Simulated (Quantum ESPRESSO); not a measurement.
# 1T-SnI2, 2 layers, AA stacking, stepped through the field along the normal, part 3 of 4

Aim: how the results for 1T-SnI2, 2 layers, AA stacking change with the field along the normal.

Quantum ESPRESSO 7.5; plane-wave DFT, PBE, GBRV ultrasoft pseudopotentials.

So far. Step 2 (Variable-cell relaxation of the reference):  The last row is no step: it is a fresh SCF in the final cell with a new plane-wave basis, +53 meV from the row before, a sign that the cell is biased by the basis (Pulay stress).

### Step 5. Band structure, 0 V/Å

Bands along a path place the edges.

m0.bands.in reads:

```
&control
  prefix = 'm0.bands'
  outdir = './out'
  pseudo_dir = './pseudo'
  calculation = 'bands'
  tefield = .true.
  dipfield = .true.
/
&system
  ibrav = 0
  nat = 6
  ntyp = 2
  ecutwfc = 40
  ecutrho = 200
  occupations = 'smearing'
  smearing = 'fd'
  degauss = 0.002
  edir = 3
  emaxpos = 0.97
  eopreg = 0.04
  eamp = 0.0
  nbnd = 34
/
&electrons
  conv_thr = 1e-07
  mixing_beta = 0.4
  electron_maxstep = 120
  mixing_mode = 'local-TF'
/
ATOMIC_SPECIES
  I   126.9045  i_pbe_v1.uspp.F.UPF
  Sn  118.7100  sn_pbe_v1.4.uspp.F.UPF
CELL_PARAMETERS angstrom
  4.41820882500000 0.00000000000000 0.00000000000000
  -2.20910441200000 3.82628108100000 0.00000000000000
  0.00000000000000 0.00000000000000 23.77770876400000
ATOMIC_POSITIONS crystal
  I   0.666666666700 0.333333333300 0.270734707100
  Sn  0.000000000000 0.000000000000 0.350836921900
  I   0.333333333300 0.666666666700 0.430839888000
  I   0.666666666700 0.333333333300 0.569160112000
  Sn  0.000000000000 0.000000000000 0.649163078100
  I   0.333333333300 0.666666666700 0.729265292900
K_POINTS crystal_b
4
  0.0000000000 0.0000000000 0.0000000000 10
  0.5000000000 0.0000000000 0.0000000000 10
  0.3333333333 0.3333333333 0.0000000000 10
  0.0000000000 0.0000000000 0.0000000000 1
```

Launch:

```console
cp -r out/m0.scf.save out/m0.bands.save
cp out/m0.scf.xml out/m0.bands.xml
OMP_NUM_THREADS=1 mpirun -n 4 pw.x -nk 4 -in m0.bands.in > m0.bands.out
```

Log:

```text
[banner, memory and clock lines left out]
Program PWSCF v.7.5 starts

          URL

     Presently no symmetry can be used with electric field

     Atomic positions and unit cell read from directory:
     ./out/m0.bands.save/

     G-vector sticks info

     bravais-lattice index     =            0
     lattice parameter (alat)  =       8.3492  a.u.
     unit-cell volume          =    2712.6247 (a.u.)^3
     number of atoms/cell      =            6
     number of atomic types    =            2
     number of electrons       =        56.00
     number of Kohn-Sham states=           34
     kinetic-energy cutoff     =      40.0000  Ry
     charge density cutoff     =     200.0000  Ry
     Exchange-correlation=  SLA  PW   PBX  PBC
                           (   1   4   3   4   0   0   0)

     celldm(1)=   8.349205  celldm(2)=   0.000000  celldm(3)=   0.000000
     celldm(4)=   0.000000  celldm(5)=   0.000000  celldm(6)=   0.000000

     crystal axes: (cart. coord. in units of alat)
               a(1) = (   1.000000   0.000000   0.000000 )
               a(2) = (  -0.500000   0.866025   0.000000 )
               a(3) = (   0.000000   0.000000   5.381753 )

     reciprocal axes: (cart. coord. in units 2 pi/alat)
               b(1) = (  1.000000  0.577350 -0.000000 )
               b(2) = (  0.000000  1.154701  0.000000 )
               b(3) = (  0.000000 -0.000000  0.185813 )

     PseudoPot. # 1 for I  read from file:
     ./pseudo/i_pbe_v1.uspp.F.UPF
     Pseudo is Ultrasoft + core correction, Zval =  7.0
     Generated by new atomic code, or converted to UPF format
     Using radial grid of  893 points,  6 beta functions with:
                l(1) =   0
                l(2) =   0
                l(3) =   1
                l(4) =   1
                l(5) =   2
                l(6) =   2
     Q(r) pseudized with  8 coefficients,  rinner =    1.500   1.500   1.500
                                                       1.500   1.500

     PseudoPot. # 2 for Sn read from file:
     ./pseudo/sn_pbe_v1.4.uspp.F.UPF
     Pseudo is Ultrasoft + core correction, Zval = 14.0
     Generated by new atomic code, or converted to UPF format
     Using radial grid of  891 points,  6 beta functions with:
                l(1) =   0
                l(2) =   0
                l(3) =   1
                l(4) =   1
                l(5) =   2
                l(6) =   2
     Q(r) pseudized with  8 coefficients,  rinner =    1.350   1.350   1.350
                                                       1.350   1.350

     atomic species   valence    mass     pseudopotential
     I                 7.00   126.90450     I ( 1.00)
     Sn               14.00   118.71000     Sn( 1.00)

     No symmetry found

   Cartesian axes

     site n.     atom                  positions (alat units)
         1        I      tau(   1) = (   0.5000000   0.2886751   1.4570273  )
         2        Sn     tau(   2) = (   0.0000000   0.0000000   1.8881177  )
         3        I      tau(   3) = (   0.0000000   0.5773503   2.3186739  )
         4        I      tau(   4) = (   0.5000000   0.2886751   3.0630792  )
         5        Sn     tau(   5) = (   0.0000000   0.0000000   3.4936354  )
         6        I      tau(   6) = (   0.0000000   0.5773503   3.9247257  )

     number of k points=    31  Fermi-Dirac smearing, width (Ry)=  0.0020
                       cart. coord. in units 2pi/alat
        k(    1) = (   0.0000000   0.0000000   0.0000000), wk =   0.0645161
        k(    2) = (   0.0500000   0.0288675   0.0000000), wk =   0.0645161
        k(    3) = (   0.1000000   0.0577350   0.0000000), wk =   0.0645161
        k(    4) = (   0.1500000   0.0866025   0.0000000), wk =   0.0645161
        k(    5) = (   0.2000000   0.1154701   0.0000000), wk =   0.0645161
        k(    6) = (   0.2500000   0.1443376   0.0000000), wk =   0.0645161
        k(    7) = (   0.3000000   0.1732051   0.0000000), wk =   0.0645161
        k(    8) = (   0.3500000   0.2020726   0.0000000), wk =   0.0645161
        k(    9) = (   0.4000000   0.2309401   0.0000000), wk =   0.0645161
        k(   10) = (   0.4500000   0.2598076   0.0000000), wk =   0.0645161
        k(   11) = (   0.5000000   0.2886751   0.0000000), wk =   0.0645161
        k(   12) = (   0.4833333   0.3175426   0.0000000), wk =   0.0645161
        k(   13) = (   0.4666667   0.3464102   0.0000000), wk =   0.0645161
        k(   14) = (   0.4500000   0.3752777   0.0000000), wk =   0.0645161
        k(   15) = (   0.4333333   0.4041452   0.0000000), wk =   0.0645161
        k(   16) = (   0.4166667   0.4330127   0.0000000), wk =   0.0645161
        k(   17) = (   0.4000000   0.4618802   0.0000000), wk =   0.0645161
        k(   18) = (   0.3833333   0.4907477   0.0000000), wk =   0.0645161
        k(   19) = (   0.3666667   0.5196152   0.0000000), wk =   0.0645161
        k(   20) = (   0.3500000   0.5484828   0.0000000), wk =   0.0645161
        k(   21) = (   0.3333333   0.5773503   0.0000000), wk =   0.0645161
        k(   22) = (   0.3000000   0.5196152   0.0000000), wk =   0.0645161
        k(   23) = (   0.2666667   0.4618802   0.0000000), wk =   0.0645161
        k(   24) = (   0.2333333   0.4041452   0.0000000), wk =   0.0645161
        k(   25) = (   0.2000000   0.3464102   0.0000000), wk =   0.0645161
        k(   26) = (   0.1666667   0.2886751   0.0000000), wk =   0.0645161
        k(   27) = (   0.1333333   0.2309401   0.0000000), wk =   0.0645161
        k(   28) = (   0.1000000   0.1732051   0.0000000), wk =   0.0645161
        k(   29) = (   0.0666667   0.1154701   0.0000000), wk =   0.0645161
        k(   30) = (   0.0333333   0.0577350   0.0000000), wk =   0.0645161
        k(   31) = (   0.0000000   0.0000000   0.0000000), wk =   0.0645161

     Dense  grid:   129605 G-vectors     FFT dimensions: (  40,  40, 216)

     Smooth grid:    92749 G-vectors     FFT dimensions: (  36,  36, 192)

     Check: negative core charge=   -0.000002

     The potential is recalculated from file :
     ./out/m0.bands.save/charge-density

     negative rho (up, down):  5.583E-05 0.000E+00

     Adding external electric field

     Computed dipole along edir(3) :
        Dipole                0.0000 Ry au,          0.0001 Debye
        Dipole field          0.0000 Ry au,

        Potential amp.       -0.0000 Ry
        Total length         43.1360 bohr

     Starting wfcs are   34 randomized atomic wfcs

     Band Structure Calculation
     Davidson diagonalization with overlap

     ethr =  1.79E-10,  avg # of iterations = 31.4

     End of band structure calculation

          k = 0.0000 0.0000 0.0000 ( 11713 PWs)   bands (ev):

[...]
-20.7814 -20.7810 -20.7709 -20.7706 -20.7688 -20.7685 -20.7639 -20.7636
   -20.7624 -20.7621 -11.7190 -11.6672 -11.5874 -11.5624  -6.3091  -6.2848
    -3.5703  -3.3555  -2.5559  -2.2034  -2.0984  -1.9856  -1.5977  -1.3366
    -1.1933  -1.0220  -0.7449  -0.4395   2.7743   2.9832   3.4338   3.4967
     3.7183   3.9440

          k = 0.4833 0.3175 0.0000 ( 11562 PWs)   bands (ev):

   -20.7813 -20.7809 -20.7708 -20.7705 -20.7689 -20.7686 -20.7640 -20.7636
   -20.7624 -20.7621 -11.7172 -11.6658 -11.5866 -11.5619  -6.3082  -6.2849
    -3.5645  -3.3496  -2.5564  -2.2274  -2.1049  -2.0275  -1.5961  -1.3299
    -1.2085  -1.0493  -0.7066  -0.4230   2.8059   2.9944   3.4330   3.5107
     3.6996   3.9461

          k = 0.4667 0.3464 0.0000 ( 11550 PWs)   bands (ev):

   -20.7810 -20.7806 -20.7707 -20.7704 -20.7691 -20.7688 -20.7641 -20.7638
   -20.7625 -20.7621 -11.7118 -11.6615 -11.5841 -11.5605  -6.3058  -6.2852
    -3.5471  -3.3320  -2.5604  -2.2912  -2.1319  -2.1295  -1.5931  -1.3213
    -1.2445  -1.1166  -0.6102  -0.3826   2.8946   3.0241   3.4328   3.5528
     3.6482   3.9525

          k = 0.4500 0.3753 0.0000 ( 11536 PWs)   bands (ev):

   -20.7805 -20.7802 -20.7705 -20.7701 -20.7695 -20.7692 -20.7643 -20.7640
   -20.7625 -20.7622 -11.7029 -11.6546 -11.5802 -11.5584  -6.3022  -6.2859
    -3.5184  -3.3028  -2.5773  -2.3805  -2.2567  -2.1791  -1.5917  -1.3394
    -1.2819  -1.1892  -0.4860  -0.3371   3.0223   3.0630   3.4375   3.5783
     3.6217   3.9640

          k = 0.4333 0.4041 0.0000 ( 11564 PWs)   bands (ev):

   -20.7799 -20.7796 -20.7701 -20.7701 -20.7698 -20.7697 -20.7646 -20.7643
   -20.7626 -20.7622 -11.6911 -11.6456 -11.5754 -11.5561  -6.2980  -6.2874
    -3.4788  -3.2624  -2.6283  -2.4822  -2.3592  -2.2560  -1.5927  -1.4181
    -1.3066  -1.2200  -0.3581  -0.3021   3.1031   3.1551   3.4510   3.5159
     3.7097   3.9832

          k = 0.4167 0.4330 0.0000 ( 11592 PWs)   bands (ev):

   -20.7792 -20.7788 -20.7707 -20.7704 -20.7697 -20.7694 -20.7650 -20.7647
   -20.7627 -20.7623 -11.6768 -11.6350 -11.5701 -11.5542  -6.2939  -6.2897
    -3.4287  -3.2112  -2.7243  -2.5851  -2.4187  -2.3569  -1.5944  -1.5265
    -1.3158  -1.2225  -0.2855  -0.2430   3.1396   3.2287   3.4750   3.5133
     3.8023   4.0146

          k = 0.4000 0.4619 0.0000 ( 11580 PWs)   bands (ev):

   -20.7784 -20.7780 -20.7715 -20.7712 -20.7693 -20.7689 -20.7654 -20.7651
   -20.7627 -20.7624 -11.6606 -11.6234 -11.5652 -11.5531  -6.2930  -6.2905
    -3.3692  -3.1498  -2.8381  -2.6801  -2.4732  -2.4607  -1.6240  -1.5962
    -1.3132  -1.2197  -0.2876  -0.1506   3.1697   3.2155   3.5087   3.5821
     3.8829   4.0646

          k = 0.3833 0.4907 0.0000 ( 11572 PWs)   bands (ev):

   -20.7775 -20.7771 -20.7723 -20.7720 -20.7688 -20.7684 -20.7658 -20.7655
   -20.7628 -20.7625 -11.6435 -11.6120 -11.5613 -11.5536  -6.2971  -6.2885
    -3.3019  -3.0795  -2.9434  -2.7605  -2.5945  -2.5119  -1.6895  -1.6007
    -1.3032  -1.2187  -0.3031  -0.0849   3.1813   3.1901   3.5494   3.6459
     3.9404   4.1321

          k = 0.3667 0.5196 0.0000 ( 11570 PWs)   bands (ev):

   -20.7766 -20.7763 -20.7732 -20.7729 -20.7682 -20.7679 -20.7663 -20.7659
   -20.7629 -20.7626 -11.6263 -11.6021 -11.5591 -11.5557  -6.3013  -6.2878
    -3.2300  -3.0281  -3.0024  -2.8215  -2.7100  -2.5790  -1.7154  -1.6125
    -1.2886  -1.2227  -0.3235  -0.0451   3.1598   3.1981   3.5924   3.6761
     3.9732   4.2002

          k = 0.3500 0.5485 0.0000 ( 11586 PWs)   bands (ev):

   -20.7757 -20.7754 -20.7741 -20.7737 -20.7677 -20.7673 -20.7667 -20.7664
   -20.7630 -20.7626 -11.6106 -11.5964 -11.5589 -11.5586  -6.3048  -6.2881
    -3.1618  -3.0872  -2.9248  -2.8593  -2.8070  -2.6507  -1.7062  -1.6360
    -1.2708  -1.2332  -0.3400  -0.0263   3.1580   3.1925   3.6317   3.6782
     3.9870   4.2475

          k = 0.3333 0.5774 0.0000 ( 11616 PWs)   bands (ev):

   -20.7749 -20.7749 -20.7746 -20.7745 -20.7672 -20.7672 -20.7669 -20.7668
   -20.7630 -20.7627 -11.5991 -11.5990 -11.5599 -11.5596  -6.3063  -6.2885
    -3.1191  -3.1191  -2.8727  -2.8727  -2.8596  -2.6902  -1.6724  -1.6724
    -1.2508  -1.2507  -0.3463  -0.0218   3.1743   3.1743   3.6615   3.6615
     3.9901   4.2636

          k = 0.3000 0.5196 0.0000 ( 11572 PWs)   bands (ev):

   -20.7763 -20.7760 -20.7734 -20.7731 -20.7680 -20.7677 -20.7666 -20.7662
   -20.7629 -20.7626 -11.6333 -11.6066 -11.5580 -11.5526  -6.2976  -6.2837
    -3.1582  -3.1116  -2.9247  -2.8712  -2.7373  -2.5501  -1.7676  -1.5774
    -1.2931  -1.2117  -0.3201  -0.0276   3.1166   3.2339   3.6033   3.6775
     3.9830   4.2110

          k = 0.2667 0.4619 0.0000 ( 11576 PWs)   bands (ev):

   -20.7774 -20.7770 -20.7722 -20.7719 -20.7686 -20.7683 -20.7664 -20.7661
   -20.7627 -20.7624 -11.6963 -11.6517 -11.5660 -11.5440  -6.2664  -6.2608
    -3.1911  -3.0731  -2.8999  -2.8106  -2.5281  -2.3264  -1.8332  -1.5361
    -1.2728  -1.1889  -0.2514  -0.0256   3.0678   3.2650   3.5685   3.6306
     3.9548   4.0946

          k = 0.2333 0.4041 0.0000 ( 11602 PWs)   bands (ev):

   -20.7778 -20.7775 -20.7714 -20.7710 -20.7690 -20.7687 -20.7666 -20.7663
   -20.7628 -20.7625 -11.7815 -11.7211 -11.5900 -11.5495  -6.2121  -6.2117
    -3.1363  -3.0157  -2.7422  -2.7351  -2.3086  -2.0949  -1.7968  -1.5540
    -1.1939  -1.1698  -0.1591  -0.0077   3.0544   3.2361   3.5265   3.5716
     3.8963   3.9635

          k = 0.2000 0.3464 0.0000 ( 11569 PWs)   bands (ev):

   -20.7777 -20.7774 -20.7710 -20.7706 -20.7691 -20.7688 -20.7668 -20.7664
   -20.7634 -20.7631 -11.8815 -11.8075 -11.6294 -11.5708  -6.1431  -6.1399
    -2.9907  -2.8720  -2.6617  -2.5267  -2.1037  -1.8781  -1.6475  -1.5182
    -1.2209  -1.0658  -0.0569   0.0228   3.0608   3.2017   3.3742   3.5357
     3.8253   3.8414

          k = 0.1667 0.2887 0.0000 ( 11569 PWs)   bands (ev):

   -20.7773 -20.7769 -20.7711 -20.7708 -20.7688 -20.7685 -20.7668 -20.7665
   -20.7644 -20.7641 -11.9872 -11.9021 -11.6796 -11.6048  -6.0768  -6.0559
    -2.7803  -2.6320  -2.5036  -2.3204  -1.9376  -1.6814  -1.4431  -1.3910
    -1.2432  -0.9926   0.0454   0.0653   3.0380   3.1745   3.1941   3.4430
     3.7096   3.7592

          k = 0.1333 0.2309 0.0000 ( 11615 PWs)   bands (ev):

   -20.7765 -20.7762 -20.7717 -20.7714 -20.7683 -20.7680 -20.7667 -20.7664
   -20.7655 -20.7652 -12.0889 -11.9953 -11.7342 -11.6457  -6.0271  -5.9751
    -2.5361  -2.3077  -2.2172  -2.1144  -1.8376  -1.5008  -1.2661  -1.2153
    -1.2049  -0.9533   0.1229   0.1261   2.9556   3.0273   3.1020   3.3407
     3.5411   3.6551

          k = 0.1000 0.1732 0.0000 ( 11619 PWs)   bands (ev):

   -20.7758 -20.7755 -20.7727 -20.7723 -20.7676 -20.7672 -20.7670 -20.7667
   -20.7662 -20.7659 -12.1775 -12.0778 -11.7859 -11.6867  -5.9993  -5.9099
    -2.2649  -1.9325  -1.8787  -1.8402  -1.7786  -1.3550  -1.1855  -1.0687
    -1.0497  -0.9370   0.1337   0.1879   2.8325   2.9149   2.9373   3.2300
     3.3693   3.4526

          k = 0.0667 0.1155 0.0000 ( 11629 PWs)   bands (ev):

   -20.7752 -20.7749 -20.7737 -20.7733 -20.7677 -20.7674 -20.7668 -20.7665
   -20.7662 -20.7658 -12.2460 -12.1421 -11.8280 -11.7213  -5.9891  -5.8654
    -2.0657  -1.6608  -1.6281  -1.5093  -1.4400  -1.2542  -1.1051  -0.9665
    -0.9541  -0.9116   0.0060   0.2252   2.6145   2.6975   2.9376   3.1121
     3.2203   3.2379

          k = 0.0333 0.0577 0.0000 ( 11677 PWs)   bands (ev):

   -20.7748 -20.7745 -20.7744 -20.7741 -20.7682 -20.7679 -20.7663 -20.7661
   -20.7660 -20.7658 -12.2891 -12.1829 -11.8555 -11.7443  -5.9878  -5.8407
    -2.0203  -1.4692  -1.2986  -1.1797  -1.1738  -1.1669  -0.9852  -0.9523
    -0.9090  -0.8605  -0.2521   0.2004   2.3453   2.4666   3.0382   3.0459
     3.0882   3.1490

          k = 0.0000 0.0000 0.0000 ( 11713 PWs)   bands (ev):

   -20.7747 -20.7747 -20.7744 -20.7744 -20.7684 -20.7680 -20.7661 -20.7661
   -20.7658 -20.7658 -12.3038 -12.1969 -11.8650 -11.7524  -5.9882  -5.8329
    -2.0175  -1.3998  -1.1324  -1.1324  -1.0472  -1.0472  -0.9262  -0.9262
    -0.8579  -0.8579  -0.4498   0.1666   2.2165   2.3689   3.0316   3.0316
     3.1154   3.1154

     XML data file, pseudopotentials, collected wavefunctions

                                        0.00s GPU  (     270 calls)
```

It took 48 s on 4 MPI ranks of Arm Neoverse V2, shared host; peak memory 0.55 GiB.

Numbers from this step:

- valence top, on the run's zero: 0.2252 eV
- gap by band count: 1.991 eV

Band numbers count within the set of bands kept for display. Electronic bands along the path, in eV, zero at the highest filled level of the SCF mesh; v1 is the highest filled band, c1 the lowest empty one:

| point | v4 | v3 | v2 | v1 | c1 | c2 | c3 | c4 |
| --- | --- | --- | --- | --- | --- | --- | --- | --- |
| Γ | -1.07 | -1.07 | -0.66 | -0.04 | 2.01 | 2.16 | 2.82 | 2.82 |
| halfway | -1.23 | -1.09 | -0.39 | -0.11 | 2.44 | 2.77 | 3.18 | 3.31 |
| M | -1.40 | -1.23 | -0.95 | -0.65 | 2.56 | 2.77 | 3.22 | 3.29 |
| halfway | -1.53 | -1.43 | -0.49 | -0.45 | 2.93 | 3.02 | 3.27 | 3.30 |
| K | -1.46 | -1.46 | -0.56 | -0.23 | 2.96 | 2.96 | 3.45 | 3.45 |
| halfway | -1.45 | -1.20 | -0.16 | -0.14 | 2.83 | 2.97 | 2.98 | 3.23 |
| Γ | -1.07 | -1.07 | -0.66 | -0.04 | 2.01 | 2.16 | 2.82 | 2.82 |

Along this path the valence top lies between K and Γ and the conduction bottom at Γ.

### Step 6. SCF with pw.x, 0.05 V/Å

m1.scf.in reads:

```
&control
  prefix = 'm1.scf'
  outdir = './out'
  pseudo_dir = './pseudo'
  calculation = 'scf'
  tprnfor = .true.
  tefield = .true.
  dipfield = .true.
/
&system
  ibrav = 0
  nat = 6
  ntyp = 2
  ecutwfc = 40
  ecutrho = 200
  occupations = 'smearing'
  smearing = 'fd'
  degauss = 0.002
  edir = 3
  emaxpos = 0.97
  eopreg = 0.04
  eamp = 0.00097235
  nbnd = 34
/
&electrons
  conv_thr = 1e-09
  mixing_beta = 0.4
  electron_maxstep = 120
  mixing_mode = 'plain'
  startingpot = 'file'
/
ATOMIC_SPECIES
  I   126.9045  i_pbe_v1.uspp.F.UPF
  Sn  118.7100  sn_pbe_v1.4.uspp.F.UPF
CELL_PARAMETERS angstrom
  4.41820882500000 0.00000000000000 0.00000000000000
  -2.20910441200000 3.82628108100000 0.00000000000000
  0.00000000000000 0.00000000000000 23.77770876400000
ATOMIC_POSITIONS crystal
  I   0.666666666700 0.333333333300 0.270734707100
  Sn  0.000000000000 0.000000000000 0.350836921900
  I   0.333333333300 0.666666666700 0.430839888000
  I   0.666666666700 0.333333333300 0.569160112000
  Sn  0.000000000000 0.000000000000 0.649163078100
  I   0.333333333300 0.666666666700 0.729265292900
K_POINTS automatic
  6 6 1 0 0 0
```

Launch:

```console
cp -r out/m0.scf.save out/m1.scf.save
OMP_NUM_THREADS=1 mpirun -n 4 pw.x -nk 2 -in m1.scf.in > m1.scf.out
```

Log:

```text
[banner, memory and clock lines left out]
Program PWSCF v.7.5 starts
[...]
number of electrons       =        56.00
     number of Kohn-Sham states=           34
     kinetic-energy cutoff     =      40.0000  Ry
     charge density cutoff     =     200.0000  Ry
[...]
number of k points=    20  Fermi-Dirac smearing, width (Ry)=  0.0020
[...]
Dense  grid:   129605 G-vectors     FFT dimensions: (  40,  40, 216)
[...]
The initial density is read from file :
[...]
negative rho (up, down):  5.583E-05 0.000E+00
[...]
Starting wfcs are   34 randomized atomic wfcs
[...]
negative rho (up, down):  5.543E-05 0.000E+00
[...]
estimated scf accuracy    <       0.00660763 Ry
[...]
negative rho (up, down):  5.544E-05 0.000E+00
[...]
estimated scf accuracy    <       0.04628622 Ry
[...]
negative rho (up, down):  5.551E-05 0.000E+00
[...]
estimated scf accuracy    <       0.00002703 Ry
[...]
negative rho (up, down):  5.561E-05 0.000E+00
[...]
estimated scf accuracy    <       0.00000850 Ry
[...]
negative rho (up, down):  5.565E-05 0.000E+00
[...]
estimated scf accuracy    <       0.00000241 Ry
[...]
negative rho (up, down):  5.571E-05 0.000E+00
[...]
estimated scf accuracy    <       0.00000055 Ry
[...]
negative rho (up, down):  5.574E-05 0.000E+00
[...]
estimated scf accuracy    <       0.00000006 Ry
[...]
negative rho (up, down):  5.578E-05 0.000E+00
[...]
estimated scf accuracy    <       0.00000002 Ry
[...]
negative rho (up, down):  5.579E-05 0.000E+00
[...]
Computed dipole along edir(3) :
        Dipole                0.1031 Ry au,          0.2620 Debye
        Dipole field          0.0005 Ry au,
        E field amplitude [Ha a.u.]:  9.7235E-04
        Potential amp.        0.0427 Ry
        Total length         43.1360 bohr
[...]
the Fermi energy is     1.3423 ev
!    total energy              =    -581.30865189 Ry
     estimated scf accuracy    <          6.1E-10 Ry
     smearing contrib. (-TS)   =      -0.00000000 Ry
     internal energy E=F+TS    =    -581.30865189 Ry
[...]
one-electron contribution =   -1151.93741519 Ry
     hartree contribution      =     595.47899005 Ry
     xc contribution           =    -279.46650046 Ry
     ewald contribution        =     254.61642494 Ry
     electric field correction =      -0.00015123 Ry
     convergence has been achieved in   9 iterations
     negative rho (up, down):  5.579E-05 0.000E+00
[...]
Total force =     0.005270     Total SCF correction =     0.000121
[...]
```

Wall time 45 s (4 MPI ranks); peak memory 0.66 GiB.

Read from the output:

| Quantity | Value |
| --- | --- |
| free energy | -7909.1071 eV |
| Fermi energy | 1.342 eV |
| dipole along the normal | 0.05455 e·Å |
| valence top, on the run's zero | 0.2216 eV |
| conduction bottom, on the run's zero | 2.216 eV |
| gap by band count | 1.995 eV |

(Continued in part 4 of 4.)

[Logs are printed without paths, hosts, clocks, repeated set-up lines and the standing remarks that a program may print on its own settings, such as how far it seeks lower states.]

[Hosts, paths, dates, database ids (printed as entryN), source tags and the programs' standing remarks are cut or masked in the printed files.]

[Maps of the electrostatic potential energy from the unnamed code leave out the sawtooth potential of an applied field or a dipole correction, so their vacuum need not be flat; planar profiles and work functions include it.]
